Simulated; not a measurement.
# Simulated STM of Ag(210)

Aim: Tersoff-Hamann images and vacuum spectra of Ag(210).

Program: an electronic-structure code. Level of theory: plane-wave DFT, PBE, built-in PAW, in the first sound run; inputs show where later runs differ. Results are calculated unless marked as measured.

**1. The starting structure**

The cell holds 10 atoms: 10 Ag. Cell: a = 4.090 Å, b = 5.009 Å, c = 25.231 Å, α = 90.0°, β = 90.0°, γ = 114.1°. Vacuum lies along c.

**2. Relaxing the slab**

The structure is relaxed first, because levels and dipoles at a surface follow the positions of the outer atoms.

Contents of input.yaml:

```yaml
crystal:
  lattice:
    - [4.09, 0.0, 0.0]
    - [-2.045, 4.57275901, 0.0]
    - [0.0, 0.0, 25.2309662252]
  atoms:
    - { symbol: Ag, position: [0.1, 0.2, 0.3368876136] }
    - { symbol: Ag, position: [0.8, 0.6, 0.3731348106] }
    - { symbol: Ag, position: [0.5, 0.0, 0.4093820075] }
    - { symbol: Ag, position: [0.2, 0.4, 0.4456292045] }
    - { symbol: Ag, position: [0.9, 0.8, 0.4818764015] }
    - { symbol: Ag, position: [0.6, 0.2, 0.5181235985] }
    - { symbol: Ag, position: [0.3, 0.6, 0.5543707955] }
    - { symbol: Ag, position: [0.0, 0.0, 0.5906179925] }
    - { symbol: Ag, position: [0.7, 0.4, 0.6268651894] }
    - { symbol: Ag, position: [0.4, 0.8, 0.6631123864] }
kpoints:
  mp_grid: { grid: [8, 6, 1] }
hamiltonian:
  xc: pbe
scf:
  occupations: { method: fermi_dirac, width: 0.1 }
  convergence: { dr2_threshold: 1.0e-08 }
efield:
  axis: 3
  dipole_correction: true
  ramp_position: 0.97
  ramp_width: 0.06
relax:
  f_tol: 0.015
  max_steps: 90
  constraints: [{ sites: [0, 1, 2] }]
output:
  write_potential: true
  write_density: true
  volumetric_format: npy
```

Run with:

```console
$ dft run input.yaml --threads 4 --pin off --max-ram 6144MiB --backend cpu --events-out ev --progress --plain --runs-dir out
```

Numbers of over 12 decimals in the logs are rounded to 6 here.

The log of the run:

```text
Warning: crystal.symmetry: narrowed to the stabiliser of the k-point mesh — unitary ops 2 → 1; excluded 1 operation that carries a point of the 8×6×1 mesh (shift [0, 0, 0]) off the mesh (the run samples exactly the mesh kpoints.mp_grid names, as under crystal.symmetry.detect: false, and its converged state has the mesh's symmetry, not the crystal's; ε∞, the Born charges and the force constants of a linear response (`dielectric:` by the response, `phonons.method: dfpt`) are averaged over those of the crystal's operations that the state keeps within a tolerance, where `mesh_tensors`, `unaveraged_element` or `gamma_mean_max_change_ev_ang2` stands beside them; [rest of the remark cut]
Engine: dft, aarch64-unknown-linux-gnu
Pseudopotentials: kind: paw
Pseudopotential: Ag, paw, valence charge 19, recommended cutoff 420 eV (normal), Ag.paw
Functional definition: PBE
  parameter kappa = 0.804
  parameter beta = 0.066725
  exchange = pbe_x(kappa = kappa, mu = beta*pi^2/3)
  correlation = pbe_c(beta = beta)
Crystal: 10 atoms, lattice volume = 471.884 Å³
Basis set: ecut = 420 eV, 9237 PW (Γ), exchange–correlation on 60×72×360 points (8 copies of the dense FFT grid, shifted against one another)
Bands: 114, of which v1, the nominal top of the filled ones, is band 95 counted from 1 (94 counted from 0)
Symmetry: 1 space group operations
k-points: 26 of 48 (time reversal used)
Non-local potential: Ag, projectors of the file, l = 0: 3, l = 1: 2, l = 2: 2, l = 3: 1
PAW form: soft (Blöchl's): semilocal exchange-correlation on the pseudo side does not see the compensation charge
PAW one-centre angular grid: Ag, 590 points (default); XC on 64 Gauss nodes
Initial density: superposition of atomic densities (neutral atoms: chi_scale 0, normalization atom), corrected by the library's trained network
Initial wavefunctions: pseudopotential atomic-orbital guess
Functional: x = pbe(κ = 0.804, μ = 0.219515), c = pbe(β = 0.066725)
SCF iter   1: F=—  HF=-75903.339032 eV  |F-HF|=—  |Δ(HF+E_count)|=         —  Δρ=9.13e-4  dr2=1.65e-2  ethr=1.77e-3  p=0.000 e·Å  D=1.04e-13 V/Å  ΔV_dip=-0.00 eV  dr2_dipole=4.47e-8  V_vac-E_F(+/−)=4.06/4.06 eV  ⟨swp⟩=6.8  Hψ=11913  notcnv=0  defer=108
efield: sawtooth ramp at fractional position 0.9700 (set: `efield.ramp_position`, or a place that a band, a saddle search or an elastic batch's reference lends), width 0.0600; the density the first Hamiltonian is built on has a dipole p = 0.000 e·Å; the dipole correction subtracts the counter field D = 1.04e-13 V/Å, which shifts the + side's vacuum level by -0.00 eV against the − side's; the planar-averaged density in the ramp window peaks in size at 4.9e-6 e/Å³
preconditioner: auto → LDOS  [metal: Δε(μ)=0.055 eV  Ē_g=8.812 eV  σ=0.100 eV  W_gap=0.14  n_scr=100 (ndim 8)  ℏωp=17.9 eV  f_vac=0.585  D(μ)=2.52/eV (n_scr^D=6)  β→1.0]
SCF iter   2: F=—  HF=-75903.349589 eV  |F-HF|=—  |Δ(HF+E_count)|=   1.06e-2  Δρ=7.92e-4  dr2=4.10e-3  ethr=8.68e-6  p=-0.000 e·Å  D=-6.06e-6 V/Å  ΔV_dip=0.00 eV  dr2_dipole=4.54e-8  V_vac-E_F(+/−)=4.18/4.18 eV  ⟨swp⟩=2.5  Hψ=6279  notcnv=0  defer=195
SCF iter   3: F=—  HF=-75903.348884 eV  |F-HF|=—  |Δ(HF+E_count)|=   7.06e-4  Δρ=4.70e-4  dr2=1.01e-3  ethr=2.16e-6  p=0.000 e·Å  D=1.78e-6 V/Å  ΔV_dip=-0.00 eV  dr2_dipole=1.34e-9  V_vac-E_F(+/−)=4.17/4.17 eV  ⟨swp⟩=2.1  Hψ=5001  notcnv=0  defer=195
SCF iter   4: F=—  HF=-75903.348616 eV  |F-HF|=—  |Δ(HF+E_count)|=   2.67e-4  Δρ=6.36e-5  dr2=3.41e-5  ethr=5.31e-7  p=0.000 e·Å  D=4.76e-7 V/Å  ΔV_dip=-0.00 eV  dr2_dipole=2.37e-10  V_vac-E_F(+/−)=4.18/4.18 eV  ⟨swp⟩=2.1  Hψ=4462  notcnv=0  defer=195
SCF iter   5: F=—  HF=-75903.348611 eV  |F-HF|=—  |Δ(HF+E_count)|=   4.97e-6  Δρ=2.80e-5  dr2=3.22e-6  ethr=1.80e-8  p=0.000 e·Å  D=3.51e-7 V/Å  ΔV_dip=-0.00 eV  dr2_dipole=6.21e-13  V_vac-E_F(+/−)=4.18/4.18 eV  ⟨swp⟩=2.7  Hψ=5921  notcnv=0  defer=195
SCF iter   6: F=—  HF=-75903.348365 eV  |F-HF|=—  |Δ(HF+E_count)|=   2.47e-4  Δρ=6.18e-6  dr2=2.30e-7  ethr=1.70e-9  p=0.000 e·Å  D=8.94e-8 V/Å  ΔV_dip=-0.00 eV  dr2_dipole=1.69e-12  V_vac-E_F(+/−)=4.18/4.18 eV  ⟨swp⟩=2.0  Hψ=5269  notcnv=0  defer=190
SCF iter   7: F=—  HF=-75903.348365 eV  |F-HF|=—  |Δ(HF+E_count)|=   1.18e-7  Δρ=2.08e-6  dr2=2.11e-8  ethr=1.21e-10  p=0.000 e·Å  D=4.46e-8 V/Å  ΔV_dip=-0.00 eV  dr2_dipole=1.20e-12  V_vac-E_F(+/−)=4.18/4.18 eV  ⟨swp⟩=2.1  Hψ=4394  notcnv=0  defer=190
SCF iter   8: F=-75903.348365 eV  HF=-75903.348365 eV  |F-HF|=2.33e-9  |Δ(HF+E_count)|=   3.94e-8  Δρ=6.92e-7  dr2=2.24e-9  ethr=5.26e-12  p=-0.000 e·Å  D=-2.65e-8 V/Å  ΔV_dip=0.00 eV  dr2_dipole=2.76e-13  V_vac-E_F(+/−)=4.18/4.18 eV  ⟨swp⟩=8.8  Hψ=17427  notcnv=0
SCF 1 converged in 8 iterations: F = -75903.348365 eV  dr2 = 2.24e-9
  greatest PAW one-centre occupation: 1.000 electrons in one spin orbital (limit 2), on the Ag atom at site 5 (counted from 0), in its partial waves of l = 0
relax step   1: F+E_penalty+E_count = -75903.34836507 eV  Δ(F+E_penalty+E_count) = +0.000e0 eV  max|allowed force component| = 3.998e-1 eV/Å  Δτ_max = 0.0000 Å  (8 SCF iters, accepted)
Initial density: handed on by an earlier stage of this run
Initial wavefunctions: those handed on with the density
iter 1 solved again at ethr=4.09e-5 eV; its pass at ethr=3.10e-3 eV (dr2=7.77e-2 eV) is discarded
SCF iter   1: F=—  HF=-75903.433990 eV  |F-HF|=—  |Δ(HF+E_count)|=         —  Δρ=4.00e-3  dr2=7.26e-2  ethr=4.09e-5  p=-0.000 e·Å  D=-1.12e-7 V/Å  ΔV_dip=0.00 eV  dr2_dipole=2.13e-4  V_vac-E_F(+/−)=4.19/4.19 eV  ⟨swp⟩=2.0  Hψ=11579  notcnv=0  defer=214
efield: sawtooth ramp at fractional position 0.9700 (set: `efield.ramp_position`, or a place that a band, a saddle search or an elastic batch's reference lends), width 0.0600; the density the first Hamiltonian is built on has a dipole p = -0.000 e·Å; the dipole correction subtracts the counter field D = -1.12e-7 V/Å, which shifts the + side's vacuum level by +0.00 eV against the − side's; the planar-averaged density in the ramp window peaks in size at 5.3e-7 e/Å³
preconditioner: auto → LDOS  [metal: Δε(μ)=0.034 eV  Ē_g=8.774 eV  σ=0.100 eV  W_gap=0.08  n_scr=100 (ndim 8)  ℏωp=17.9 eV  f_vac=0.580  D(μ)=2.39/eV (n_scr^D=6)  β→1.0]
SCF iter   2: F=—  HF=-75903.427106 eV  |F-HF|=—  |Δ(HF+E_count)|=   6.88e-3  Δρ=3.17e-3  dr2=9.19e-2  ethr=3.82e-5  p=-0.001 e·Å  D=-5.72e-4 V/Å  ΔV_dip=0.01 eV  dr2_dipole=1.59e-2  V_vac-E_F(+/−)=4.18/4.16 eV  ⟨swp⟩=2.0  Hψ=5236  notcnv=0  defer=214
[...]
SCF iter   4: F=—  HF=-75903.412704 eV  |F-HF|=—  |Δ(HF+E_count)|=   1.28e-5  Δρ=2.00e-4  dr2=1.69e-4  ethr=1.24e-7  p=-0.005 e·Å  D=-1.90e-3 V/Å  ΔV_dip=0.05 eV  dr2_dipole=6.27e-7  V_vac-E_F(+/−)=4.21/4.16 eV  ⟨swp⟩=3.0  Hψ=5350  notcnv=0  defer=216
SCF iter   5: F=—  HF=-75903.412658 eV  |F-HF|=—  |Δ(HF+E_count)|=   4.66e-5  Δρ=1.67e-5  dr2=1.15e-6  ethr=8.90e-8  p=-0.005 e·Å  D=-2.00e-3 V/Å  ΔV_dip=0.05 eV  dr2_dipole=7.62e-8  V_vac-E_F(+/−)=4.22/4.16 eV  ⟨swp⟩=2.0  Hψ=5064  notcnv=0  defer=216
SCF iter   6: F=—  HF=-75903.412399 eV  |F-HF|=—  |Δ(HF+E_count)|=   2.59e-4  Δρ=4.99e-6  dr2=8.97e-8  ethr=6.05e-10  p=-0.005 e·Å  D=-1.98e-3 V/Å  ΔV_dip=0.05 eV  dr2_dipole=4.82e-9  V_vac-E_F(+/−)=4.21/4.16 eV  ⟨swp⟩=3.1  Hψ=5773  notcnv=0  defer=216
SCF iter   7: F=—  HF=-75903.412399 eV  |F-HF|=—  |Δ(HF+E_count)|=   1.63e-7  Δρ=2.07e-6  dr2=2.64e-8  ethr=5.26e-12  p=-0.005 e·Å  D=-1.96e-3 V/Å  ΔV_dip=0.05 eV  dr2_dipole=8.05e-14  V_vac-E_F(+/−)=4.21/4.16 eV  ⟨swp⟩=9.0  Hψ=19181  notcnv=0
SCF iter   8: F=-75903.412399 eV  HF=-75903.412399 eV  |F-HF|=5.97e-10  |Δ(HF+E_count)|=   4.58e-9  Δρ=7.58e-7  dr2=2.16e-9  ethr=5.26e-12  p=-0.005 e·Å  D=-1.96e-3 V/Å  ΔV_dip=0.05 eV  dr2_dipole=4.97e-13  V_vac-E_F(+/−)=4.21/4.16 eV  ⟨swp⟩=8.0  Hψ=17260  notcnv=0
SCF 3 converged in 8 iterations: F = -75903.412399 eV  dr2 = 2.16e-9
relax step   3: F+E_penalty+E_count = -75903.41239892 eV  Δ(F+E_penalty+E_count) = -3.819e-3 eV  max|allowed force component| = 2.434e-2 eV/Å  Δτ_max = 0.0496 Å  (8 SCF iters, accepted)
SCF iter   1: F=—  HF=-75903.414106 eV  |F-HF|=—  |Δ(HF+E_count)|=         —  Δρ=7.23e-4  dr2=2.64e-3  ethr=1.46e-5  p=-0.005 e·Å  D=-1.96e-3 V/Å  ΔV_dip=0.05 eV  dr2_dipole=1.14e-4  V_vac-E_F(+/−)=4.21/4.17 eV  ⟨swp⟩=3.7  Hψ=6626  notcnv=0  defer=213
efield: sawtooth ramp at fractional position 0.9700 (set: `efield.ramp_position`, or a place that a band, a saddle search or an elastic batch's reference lends), width 0.0600; the density the first Hamiltonian is built on has a dipole p = -0.005 e·Å; the dipole correction subtracts the counter field D = -1.96e-3 V/Å, which shifts the + side's vacuum level by +0.05 eV against the − side's; the planar-averaged density in the ramp window peaks in size at 6.0e-7 e/Å³
preconditioner: auto → LDOS  [metal: Δε(μ)=0.058 eV  Ē_g=8.769 eV  σ=0.100 eV  W_gap=0.14  n_scr=100 (ndim 8)  ℏωp=17.9 eV  f_vac=0.579  D(μ)=2.34/eV (n_scr^D=6)  β→1.0]
SCF iter   2: F=—  HF=-75903.413707 eV  |F-HF|=—  |Δ(HF+E_count)|=   3.98e-4  Δρ=5.55e-4  dr2=1.87e-3  ethr=1.39e-6  p=-0.003 e·Å  D=-1.34e-3 V/Å  ΔV_dip=0.03 eV  dr2_dipole=3.44e-4  V_vac-E_F(+/−)=4.20/4.17 eV  ⟨swp⟩=2.1  Hψ=5430  notcnv=0  defer=216
SCF iter   3: F=—  HF=-75903.413198 eV  |F-HF|=—  |Δ(HF+E_count)|=   5.09e-4  Δρ=8.24e-5  dr2=4.95e-5  ethr=9.83e-7  p=-0.005 e·Å  D=-1.80e-3 V/Å  ΔV_dip=0.05 eV  dr2_dipole=9.40e-6  V_vac-E_F(+/−)=4.21/4.17 eV  ⟨swp⟩=2.0  Hψ=4490  notcnv=0  defer=216
SCF iter   4: F=—  HF=-75903.413201 eV  |F-HF|=—  |Δ(HF+E_count)|=   2.61e-6  Δρ=8.38e-5  dr2=2.90e-5  ethr=2.60e-8  p=-0.005 e·Å  D=-1.76e-3 V/Å  ΔV_dip=0.04 eV  dr2_dipole=3.73e-7  V_vac-E_F(+/−)=4.21/4.17 eV  ⟨swp⟩=2.8  Hψ=5591  notcnv=0  defer=216
SCF iter   5: F=—  HF=-75903.413184 eV  |F-HF|=—  |Δ(HF+E_count)|=   1.69e-5  Δρ=8.98e-6  dr2=3.27e-7  ethr=1.53e-8  p=-0.005 e·Å  D=-1.82e-3 V/Å  ΔV_dip=0.05 eV  dr2_dipole=1.49e-8  V_vac-E_F(+/−)=4.21/4.17 eV  ⟨swp⟩=2.0  Hψ=5061  notcnv=0  defer=216
SCF iter   6: F=—  HF=-75903.412926 eV  |F-HF|=—  |Δ(HF+E_count)|=   2.58e-4  Δρ=2.13e-6  dr2=1.62e-8  ethr=1.72e-10  p=-0.005 e·Å  D=-1.81e-3 V/Å  ΔV_dip=0.05 eV  dr2_dipole=1.36e-9  V_vac-E_F(+/−)=4.21/4.17 eV  ⟨swp⟩=2.8  Hψ=5438  notcnv=0  defer=216
SCF iter   7: F=-75903.412926 eV  HF=-75903.412926 eV  |F-HF|=6.98e-10  |Δ(HF+E_count)|=   5.30e-8  Δρ=9.82e-7  dr2=5.55e-9  ethr=5.26e-12  p=-0.005 e·Å  D=-1.80e-3 V/Å  ΔV_dip=0.05 eV  dr2_dipole=9.72e-12  V_vac-E_F(+/−)=4.21/4.17 eV  ⟨swp⟩=8.2  Hψ=17314  notcnv=0
SCF 4 converged in 7 iterations: F = -75903.412926 eV  dr2 = 5.55e-9
relax step   4: F+E_penalty+E_count = -75903.41292617 eV  Δ(F+E_penalty+E_count) = -5.272e-4 eV  max|allowed force component| = 6.175e-3 eV/Å  Δτ_max = 0.0347 Å  (7 SCF iters, accepted)
NSCF: frozen V_eff on 26 k-points
the band table was solved once a step of the walk had ended and its energy, with any forces and stress, was formed, with the checks that follow a solve (15637 applications of the Hamiltonian). They found nothing against the state; the energy, forces and stress were not computed again (output.eigenvalues in the input reference)
SCF converged after 7 iterations
Free energy (F): -75903.412926 eV
Harris-Foulkes:  -75903.412926 eV  (|F-HF|=6.98e-10)
Internal energy: -75903.332110 eV  (E = F + TS)
E sigma→0 (E₀):  -75903.372518 eV
Entropy (-TS):   -0.080816 eV (-8.082 meV/atom)
Fermi energy:    3.595272 eV
Dipole field:    D = -0.001804 V/Å  (p = -0.004704 e·Å, saw-weighted, corrected)
Work function:   Φ+ = 4.2115 eV   Φ− = 4.1660 eV
Levels:          The Fermi level and band energies are counted from a zero that moves with the ramp; work functions are not
--- Per-component energies (eV) ---
  E_band       = -4911.670760
  E_kinetic    = 5270.842350
  E_local      = -312674.533471  (includes V_loc(G=0)·N_el)
  E_nonlocal   = 803.355614
  E_hartree    = 154076.207546
  E_xc         = -1843.490782
  E_vxc        = -2341.526638  (∫ρ·V_xc dr)
  E_paw        = -39024.119445  (= ΣΔE_a)
  E_vpaw       = -4122.267788  (= ΣTr[D̂ρ^β])
  E_aug_tail   = 0.003223  (compensation charges beyond the density's cutoff)
  E_efield     = 0.000004  (sawtooth field / dipole correction)
  E_vefield    = 0.031343  (∫n·V_field dr)
  E_ewald      = 117488.402851
  E_smearing   = -0.080816  (= −TS)
  E_closure    = 0.000000  (closes the sum)
  Σ components = -75903.412926   (vs F -75903.412926, Δ=0.00e0)
--- Forces (eV/Å), atoms counted from 1 ---
  atom   1  Ag     0.00215356     0.04926441     0.25053583
  atom   2  Ag    -0.00163364     0.00833746    -0.08529822
  atom   3  Ag    -0.00071697    -0.04533404    -0.16348732
  atom   4  Ag    -0.00023173    -0.00450340    -0.00103553
  atom   5  Ag    -0.00013564     0.00027392     0.00152012
  atom   6  Ag     0.00019947    -0.00190083     0.00286697
  atom   7  Ag     0.00026564    -0.00097709    -0.00078165
  atom   8  Ag    -0.00001725    -0.00617519     0.00026419
  atom   9  Ag    -0.00005207    -0.00060387    -0.00133184
  atom  10  Ag     0.00016901     0.00160730    -0.00322897
  max |Σ_I F_I| component: 2.36e-5 eV/Å
--- Band table (eV; the first three rows and the last of 26) ---
  k-point 0: bands = [... 91 lower, 0.9258, 1.0159, 2.6646, 4.6042, 5.6566, 6.0010, 6.5136, 6.5610, ... 15 higher]
  k-point 1: bands = [... 91 lower, 0.9305, 1.0946, 2.8213, 3.6484, 4.4662, 4.8454, 6.0212, 6.6563, ... 15 higher]
  k-point 2: bands = [... 91 lower, 0.9351, 1.4293, 1.7092, 2.6285, 3.3476, 4.2076, 5.3163, 5.9877, ... 15 higher]
  k-point 25: bands = [... 91 lower, 1.3254, 2.1193, 2.1291, 3.3090, 3.8613, 4.0175, 5.1325, 5.2033, ... 15 higher]
--- Relaxed structure (4 steps of the walk, 4 accepted, 0 SCFs on fresh bases) ---
  F+E_penalty+E_count = -75903.41292617 eV   max|allowed force component| = 6.175e-3 eV/Å
  atoms:
    - { symbol: Ag, position: [0.1, 0.2, 0.3368876136] }
    - { symbol: Ag, position: [0.8, 0.6, 0.3731348106] }
    - { symbol: Ag, position: [0.5, 0.0, 0.409382] }
    - { symbol: Ag, position: [0.200270, 0.399952, 0.447330] }
    - { symbol: Ag, position: [0.898511, 0.796124, 0.485576] }
    - { symbol: Ag, position: [0.594959, 0.189100, 0.522226] }
    - { symbol: Ag, position: [0.292893, 0.584747, 0.559480] }
    - { symbol: Ag, position: [-0.00470321, -0.011139, 0.599401] }
    - { symbol: Ag, position: [0.691850, 0.381892, 0.635265] }
    - { symbol: Ag, position: [0.388810, 0.776179, 0.667555] }
```

The job ended after 2.5 min (4 threads of Arm Neoverse V2, shared host; peak memory 1.8 GiB).

Step by step:

```csv
step,energy less that of the first step (eV),largest force component (eV/Å)
1,0.0000,0.3998
2,-0.0602,0.0859
3,-0.0640,0.0243
4,-0.0646,0.0062
```

The atoms that moved most (Å):

```csv
atom,dx,dy,dz,length
Ag9,0.004,-0.083,0.212,0.228
Ag8,0.004,-0.051,0.222,0.227
Ag10,0.003,-0.109,0.112,0.156
Ag7,0.002,-0.070,0.129,0.147
Ag6,0.002,-0.050,0.104,0.115
Ag5,0.002,-0.018,0.093,0.095
Ag4,0.001,0.000,0.043,0.043
```

Numbers from this step:

```
energy at zero smearing        : -75903.3725 eV
work function, upper face      : 4.211 eV
work function, lower face      : 4.166 eV
dipole along the normal        : -0.004704 e·Å
step between the vacuum levels : 0.04551 eV
```

The relaxation took 4 steps and lowered the energy by 0.065 eV; the largest force on the free atoms ends at 0.0062 eV/Å.

The work function of the upper face is 4.21 eV.

(Part 1 of 3 ends here.)

[Logs are printed without paths, hosts, clocks, repeated set-up lines and the standing remarks that a program may print on its own settings, such as how far it seeks lower states.]

[Hosts, paths, dates, database ids (printed as entryN), source tags and the programs' standing remarks are cut or masked in the printed files.]
